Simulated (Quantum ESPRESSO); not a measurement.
# InGaP2 (invented, CuAu-ordered zincblende type): band edges, effective masses and transport, part 2 of 8

Aim: where do the bands of InGaP2 (invented, CuAu-ordered zincblende type) have their extrema, how heavy are electrons and holes, and what Seebeck coefficient follows?

Quantum ESPRESSO 7.5; DFT PBE, scalar-relativistic, plane waves, GBRV ultrasoft pseudopotentials.

So far, gap on the ground-state mesh (eV): step 2 (a first look on a coarse mesh) 1.20.

## Step 3: Relaxing the structure

Gaps and masses hang on the geometry, which is therefore relaxed at this level first.

relax.in

```
 &control
    calculation='vc-relax',
    prefix='x',
    outdir='./tmp',
    pseudo_dir='./pseudo',
    tprnfor=.true.,
    tstress=.true.,
    forc_conv_thr=2.0d-05,
    etot_conv_thr=1.0d-07,
    nstep=40,
 /
 &system
    ibrav=0,
    nat=4,
    ntyp=3,
    ecutwfc=45.0,
    ecutrho=270.0,
    occupations='fixed',
    nbnd=23,
 /
 &electrons
    conv_thr=1.0d-11,
    mixing_beta=0.7,
    electron_maxstep=100,
 /
 &ions
 /
 &cell
    press_conv_thr=0.1,
 /
ATOMIC_SPECIES
 Ga     69.7230  Ga.upf
 In    114.8180  In.upf
 P      30.9738  P.upf
CELL_PARAMETERS angstrom
     3.951840000    0.000000000    0.000000000
     0.000000000    3.951840000    0.000000000
     0.000000000    0.000000000    5.588750000
ATOMIC_POSITIONS crystal
 Ga     0.000000000   0.000000000   0.000000000
 In     0.500000000   0.500000000   0.500000000
 P      0.000000000   0.500000000   0.250000000
 P      0.500000000   0.000000000   0.750000000
K_POINTS automatic
 6 6 4 0 0 0
```

Run with:

```console
> OMP_NUM_THREADS=1 mpirun -n 4 pw.x -nk 4 -in relax.in > relax.out
```

Output:

```text
[banner, memory and clock lines left out]
Program PWSCF v.7.5

     Message from routine setup:
     using ibrav=0 with symmetry is DISCOURAGED, use correct ibrav instead

     G-vector sticks info

     bravais-lattice index     =            0
     lattice parameter (alat)  =       7.4679  a.u.
     unit-cell volume          =     588.9928 (a.u.)^3
     number of atoms/cell      =            4
     number of atomic types    =            3
     number of electrons       =        42.00
     number of Kohn-Sham states=           23
     kinetic-energy cutoff     =      45.0000  Ry
     charge density cutoff     =     270.0000  Ry
     scf convergence threshold =      1.0E-11
     mixing beta               =       0.7000
     number of iterations used =            8  plain     mixing
     energy convergence thresh.=      1.0E-07
     force convergence thresh. =      2.0E-05
     press convergence thresh. =      1.0E-01
     Exchange-correlation=  SLA  PW   PBX  PBC
                           (   1   4   3   4   0   0   0)
     nstep                     =           40

     celldm(1)=   7.467895  celldm(2)=   0.000000  celldm(3)=   0.000000
     celldm(4)=   0.000000  celldm(5)=   0.000000  celldm(6)=   0.000000

     crystal axes: (cart. coord. in units of alat)
               a(1) = (   1.000000   0.000000   0.000000 )
               a(2) = (   0.000000   1.000000   0.000000 )
               a(3) = (   0.000000   0.000000   1.414215 )

     reciprocal axes: (cart. coord. in units 2 pi/alat)
               b(1) = (  1.000000  0.000000  0.000000 )
               b(2) = (  0.000000  1.000000  0.000000 )
               b(3) = (  0.000000  0.000000  0.707106 )

     PseudoPot. # 1 for Ga read from file:
     ./pseudo/Ga.upf
     Pseudo is Ultrasoft + core correction, Zval = 19.0
     Using radial grid of  871 points,  6 beta functions with:
                l(1) =   0
                l(2) =   0
                l(3) =   1
                l(4) =   1
                l(5) =   2
                l(6) =   2
     Q(r) pseudized with  8 coefficients,  rinner =    1.250   1.250   1.250
                                                       1.250   1.250

     PseudoPot. # 2 for In read from file:
     ./pseudo/In.upf
     Pseudo is Ultrasoft + core correction, Zval = 13.0
     Using radial grid of  889 points,  6 beta functions with:
                l(1) =   0
                l(2) =   0
                l(3) =   1
                l(4) =   1
                l(5) =   2
                l(6) =   2
     Q(r) pseudized with  6 coefficients,  rinner =    1.400   1.400   1.400
                                                       1.400   1.400

     PseudoPot. # 3 for P  read from file:
     ./pseudo/P.upf
     Pseudo is Ultrasoft + core correction, Zval =  5.0
     Using radial grid of  903 points,  6 beta functions with:
                l(1) =   0
                l(2) =   0
                l(3) =   1
                l(4) =   1
[...]
Q(r) pseudized with  8 coefficients,  rinner =    1.300   1.300   1.300
                                                       1.300   1.300

     atomic species   valence    mass     pseudopotential
     Ga               19.00    69.72300     Ga( 1.00)
     In               13.00   114.81800     In( 1.00)
     P                 5.00    30.97380     P ( 1.00)

      8 Sym. Ops. (no inversion) found

   Cartesian axes

     site n.     atom                  positions (alat units)
         1        Ga     tau(   1) = (   0.0000000   0.0000000   0.0000000  )
         2        In     tau(   2) = (   0.5000000   0.5000000   0.7071073  )
         3        P      tau(   3) = (   0.0000000   0.5000000   0.3535537  )
         4        P      tau(   4) = (   0.5000000   0.0000000   1.0606610  )

     number of k points=    30
                       cart. coord. in units 2pi/alat
        k(    1) = (   0.0000000   0.0000000   0.0000000), wk =   0.0138889
        k(    2) = (   0.0000000   0.0000000   0.1767766), wk =   0.0277778
        k(    3) = (   0.0000000   0.0000000  -0.3535531), wk =   0.0138889
        k(    4) = (   0.0000000   0.1666667   0.0000000), wk =   0.0555556
        k(    5) = (   0.0000000   0.1666667   0.1767766), wk =   0.1111111
        k(    6) = (   0.0000000   0.1666667  -0.3535531), wk =   0.0555556
        k(    7) = (   0.0000000   0.3333333   0.0000000), wk =   0.0555556
        k(    8) = (   0.0000000   0.3333333   0.1767766), wk =   0.1111111
        k(    9) = (   0.0000000   0.3333333  -0.3535531), wk =   0.0555556
        k(   10) = (   0.0000000  -0.5000000   0.0000000), wk =   0.0277778
        k(   11) = (   0.0000000  -0.5000000   0.1767766), wk =   0.0555556
        k(   12) = (   0.0000000  -0.5000000  -0.3535531), wk =   0.0277778
        k(   13) = (   0.1666667   0.1666667   0.0000000), wk =   0.0555556
        k(   14) = (   0.1666667   0.1666667   0.1767766), wk =   0.1111111
        k(   15) = (   0.1666667   0.1666667  -0.3535531), wk =   0.0555556
        k(   16) = (   0.1666667   0.3333333   0.0000000), wk =   0.1111111
[...]
Dense  grid:    44191 G-vectors     FFT dimensions: (  40,  40,  60)

     Smooth grid:    24005 G-vectors     FFT dimensions: (  32,  32,  45)

     Initial potential from superposition of free atoms

     starting charge      39.4997, renormalised to      42.0000
     Starting wfcs are   29 randomized atomic wfcs

     per-process dynamical memory:    69.9 Mb

     Self-consistent Calculation

     iteration #  1     ecut=    45.00 Ry     beta= 0.70
     Davidson diagonalization with overlap
     ethr =  1.00E-02,  avg # of iterations =  5.9

     total energy              =    -498.14742454 Ry
     estimated scf accuracy    <     100.30565445 Ry

     iteration #  2     ecut=    45.00 Ry     beta= 0.70
     Davidson diagonalization with overlap
     ethr =  1.00E-02,  avg # of iterations =  9.3

     total energy              =    -538.80589585 Ry
     estimated scf accuracy    <     431.88733551 Ry

     iteration #  3     ecut=    45.00 Ry     beta= 0.70
     Davidson diagonalization with overlap
     ethr =  1.00E-02,  avg # of iterations =  8.8

     total energy              =    -574.23413529 Ry
     estimated scf accuracy    <      96.02785798 Ry

     iteration #  4     ecut=    45.00 Ry     beta= 0.70
     Davidson diagonalization with overlap
     ethr =  1.00E-02,  avg # of iterations =  4.4

     total energy              =    -581.57808852 Ry
     estimated scf accuracy    <       9.42148872 Ry

     iteration #  5     ecut=    45.00 Ry     beta= 0.70
     Davidson diagonalization with overlap
[...]
k(   29) = (  -0.4900372  -0.4900372   0.1720729), wk =   0.0277778
        k(   30) = (  -0.4900372  -0.4900372  -0.3441458), wk =   0.0138889

     Dense  grid:    47117 G-vectors     FFT dimensions: (  40,  40,  60)

     Smooth grid:    25699 G-vectors     FFT dimensions: (  36,  36,  48)

     Initial potential from superposition of free atoms

     starting charge      39.4997, renormalised to      42.0000
     Starting wfcs are   29 randomized atomic wfcs

     per-process dynamical memory:    74.3 Mb

     Self-consistent Calculation

[...]
c_bands:  1 eigenvalues not converged
     c_bands:  1 eigenvalues not converged
     c_bands:  1 eigenvalues not converged
     c_bands:  1 eigenvalues not converged
     c_bands:  2 eigenvalues not converged
     c_bands:  3 eigenvalues not converged
     c_bands:  3 eigenvalues not converged
[...]
total energy              =    -579.94628381 Ry
[...]
iteration # 16     ecut=    45.00 Ry     beta= 0.70
     Davidson diagonalization with overlap
     ethr =  1.16E-08,  avg # of iterations =  6.8

     total energy              =    -579.94629055 Ry
     estimated scf accuracy    <       0.00000282 Ry

     iteration # 17     ecut=    45.00 Ry     beta= 0.70
     Davidson diagonalization with overlap
     ethr =  6.71E-09,  avg # of iterations =  2.1

     total energy              =    -579.94629059 Ry
     estimated scf accuracy    <       0.00000046 Ry

     iteration # 18     ecut=    45.00 Ry     beta= 0.70
     Davidson diagonalization with overlap
     ethr =  1.09E-09,  avg # of iterations =  3.2

     total energy              =    -579.94629074 Ry
     estimated scf accuracy    <       0.00000008 Ry

     iteration # 19     ecut=    45.00 Ry     beta= 0.70
     Davidson diagonalization with overlap
     ethr =  1.84E-10,  avg # of iterations =  3.3

     total energy              =    -579.94629076 Ry
     estimated scf accuracy    <          5.5E-10 Ry

     iteration # 20     ecut=    45.00 Ry     beta= 0.70
     Davidson diagonalization with overlap
     ethr =  1.32E-12,  avg # of iterations =  8.1

     total energy              =    -579.94629076 Ry
     estimated scf accuracy    <          1.0E-10 Ry

     iteration # 21     ecut=    45.00 Ry     beta= 0.70
     Davidson diagonalization with overlap
     ethr =  2.45E-13,  avg # of iterations =  3.5

     total energy              =    -579.94629076 Ry
     estimated scf accuracy    <          5.1E-11 Ry

     iteration # 22     ecut=    45.00 Ry     beta= 0.70
     Davidson diagonalization with overlap
     ethr =  1.21E-13,  avg # of iterations =  2.3

     total energy              =    -579.94629076 Ry
     estimated scf accuracy    <          3.8E-13 Ry

     iteration # 23     ecut=    45.00 Ry     beta= 0.70
     Davidson diagonalization with overlap
     ethr =  1.00E-13,  avg # of iterations =  1.0

     End of self-consistent calculation

          k = 0.0000 0.0000 0.0000 (  3243 PWs)   bands (ev):

[...]
k = 0.0000 0.0000 0.1721 (  3191 PWs)   bands (ev):

[...]
k = 0.0000 0.0000-0.3441 (  3224 PWs)   bands (ev):

[...]
k =-0.0000 0.1633 0.0000 (  3200 PWs)   bands (ev):

[...]
k =-0.0000 0.1633 0.1721 (  3209 PWs)   bands (ev):

[...]
k =-0.0000 0.1633-0.3441 (  3206 PWs)   bands (ev):

[...]
k =-0.0000 0.3267 0.0000 (  3204 PWs)   bands (ev):

[...]
k =-0.0000 0.3267 0.1721 (  3211 PWs)   bands (ev):

[...]
k =-0.0000 0.3267-0.3441 (  3220 PWs)   bands (ev):

[...]
k = 0.0000-0.4900 0.0000 (  3204 PWs)   bands (ev):

[...]
k = 0.0000-0.4900 0.1721 (  3200 PWs)   bands (ev):

[...]
k = 0.0000-0.4900-0.3441 (  3200 PWs)   bands (ev):

[...]
k = 0.1633 0.1633 0.0000 (  3209 PWs)   bands (ev):

[...]
k = 0.1633 0.1633 0.1721 (  3197 PWs)   bands (ev):

[...]
k = 0.1633 0.1633-0.3441 (  3204 PWs)   bands (ev):

[...]
k = 0.1633 0.3267 0.0000 (  3208 PWs)   bands (ev):

[...]
k = 0.1633 0.3267 0.1721 (  3209 PWs)   bands (ev):

[...]
k = 0.1633 0.3267-0.3441 (  3200 PWs)   bands (ev):

[...]
k = 0.1633-0.4900 0.0000 (  3214 PWs)   bands (ev):

[...]
k = 0.1633-0.4900 0.1721 (  3208 PWs)   bands (ev):

[...]
k = 0.1633-0.4900-0.3441 (  3204 PWs)   bands (ev):

[...]
k = 0.3267 0.3267 0.0000 (  3218 PWs)   bands (ev):

[...]
k = 0.3267 0.3267 0.1721 (  3224 PWs)   bands (ev):

[...]
2.1241   3.4629   4.4022   5.0006   5.2027   9.4474   9.9616

          k = 0.3267 0.3267-0.3441 (  3212 PWs)   bands (ev):

[...]
1.7916   3.6580   3.6905   5.2066   5.4829  10.0935  10.1917

          k = 0.3267-0.4900 0.0000 (  3226 PWs)   bands (ev):

[...]
1.7259   4.3682   4.3685   4.5007   4.8306   9.1044   9.3649

          k = 0.3267-0.4900 0.1721 (  3228 PWs)   bands (ev):

[...]
1.6609   3.8220   3.9685   4.8552   4.9811   9.3169   9.3706

          k = 0.3267-0.4900-0.3441 (  3216 PWs)   bands (ev):

   -87.1081 -87.0907 -87.0906  -7.5548  -7.5487  -7.4779  -7.4408  -7.4400
    -7.1953  -7.1746  -7.0553  -7.0427  -6.9783  -2.4870  -2.4310   0.7302
     1.5736   3.6133   3.8624   4.7979   4.8390  10.5607  10.7166

          k =-0.4900-0.4900 0.0000 (  3192 PWs)   bands (ev):

   -87.1082 -87.0904 -87.0904  -7.5653  -7.5653  -7.4695  -7.4441  -7.4408
    -7.1710  -7.1710  -7.0507  -7.0362  -6.9758  -2.2749  -2.2749   0.3698
     1.3634   4.4073   4.5801   4.5801   4.7693   8.7368   8.7368

          k =-0.4900-0.4900 0.1721 (  3236 PWs)   bands (ev):

   -87.1083 -87.0907 -87.0907  -7.5605  -7.5605  -7.4697  -7.4433  -7.4398
    -7.1806  -7.1806  -7.0510  -7.0364  -6.9753  -2.2372  -2.2372   0.4120
     1.4855   4.1425   4.2410   4.2410   4.2574   9.7133   9.7133

          k =-0.4900-0.4900-0.3441 (  3232 PWs)   bands (ev):

   -87.1081 -87.0908 -87.0908  -7.5553  -7.5553  -7.4698  -7.4424  -7.4387
    -7.1900  -7.1900  -7.0512  -7.0363  -6.9747  -2.1984  -2.1984   0.4569
     1.6374   3.8054   3.9076   3.9610   3.9610  11.4638  11.4639

     highest occupied, lowest unoccupied level (ev):     7.0243    7.8254

!    total energy              =    -579.94629076 Ry
     estimated scf accuracy    <          3.5E-14 Ry

     The total energy is the sum of the following terms:
     one-electron contribution =    -474.05843543 Ry
     hartree contribution      =     257.08783732 Ry
     xc contribution           =     -98.19108073 Ry
     ewald contribution        =    -264.78461191 Ry

     convergence has been achieved in  23 iterations

     Forces acting on atoms (cartesian axes, Ry/au):

     atom    1 type  1   force =     0.00000000    0.00000000    0.00000000
     atom    2 type  2   force =     0.00000000    0.00000000    0.00000000
     atom    3 type  3   force =     0.00000000    0.00000000   -0.00001066
     atom    4 type  3   force =     0.00000000    0.00000000    0.00001066

     Total force =     0.000015     Total SCF correction =     0.000000

     Computing stress (Cartesian axis) and pressure

          total   stress  (Ry/bohr**3)                   (kbar)     P=        1.01
   0.00000660  -0.00000000   0.00000000            0.97       -0.00        0.00
  -0.00000000   0.00000660   0.00000000           -0.00        0.97        0.00
   0.00000000   0.00000000   0.00000735            0.00        0.00        1.08

     XML data file, charge density, pseudopotentials, collected wavefunctions
```

Run time: 2.8 min. Hardware: 4 MPI ranks of Arm Neoverse V1, shared host; peak memory 0.13 GiB; 11 min of CPU time.

The steps of the relaxation:

```
step  energy less that of the first step (eV)  largest force (eV/Å)  volume (Å³)
   1                                   0.0000                1.7833        87.28
   2                                  -0.1981                1.1225        90.30
   3                                  -0.2935                0.5100        92.86
   4                                  -0.3123                0.1405        94.01
   5                                  -0.3140                0.0535        93.95
   6                                  -0.3150                0.0104        93.61
   7                                  -0.3152                0.0130        93.39
   8                                  -0.3152                0.0049        93.32
   9                                  -0.3153                0.0011        93.29
  10                                  -0.3153                0.0041        93.29
  11                                  -0.3153                0.0040        93.32
  12                                  -0.3153                0.0014        93.34
  13                                  -0.3153                0.0003        93.35
  14                                  -0.3369                0.0003        93.35
```

```
conventional cell, symmetrised  before  after  change
                         a (Å)   3.952  4.032  +2.0 %
                         b (Å)   3.952  4.032  +2.0 %
                         c (Å)   5.589  5.742  +2.7 %
              volume (Å³/atom)   21.82  23.34  +7.0 %
```

The atoms that moved most (Å, as changes of fractional coordinates times the final cell):

```
atom     dx     dy      dz  length
  P4  0.000  0.000   0.119   0.119
  P3  0.000  0.000  -0.119   0.119
```

Numbers from this step:

```yaml
free_energy: -7890.5713 eV
energy_per_atom: -1972.6428 eV
volume_per_atom: 23.34 Å³
pressure: 0.1007 GPa
gap_on_the_ground_state_mesh: 0.8011 eV
```

The relaxation ends with a largest force of 2.7e-4 eV/Å.

[end of part 2 of 8]

[Launcher and loader lines and one remark on files are left out of these logs.]

[Logs are printed without paths, hosts, clocks, repeated set-up lines and the standing remarks that a program may print on its own settings, such as how far it seeks lower states.]

[Hosts, paths, dates, database ids (printed as entryN), source tags and the programs' standing remarks are cut or masked in the printed files.]
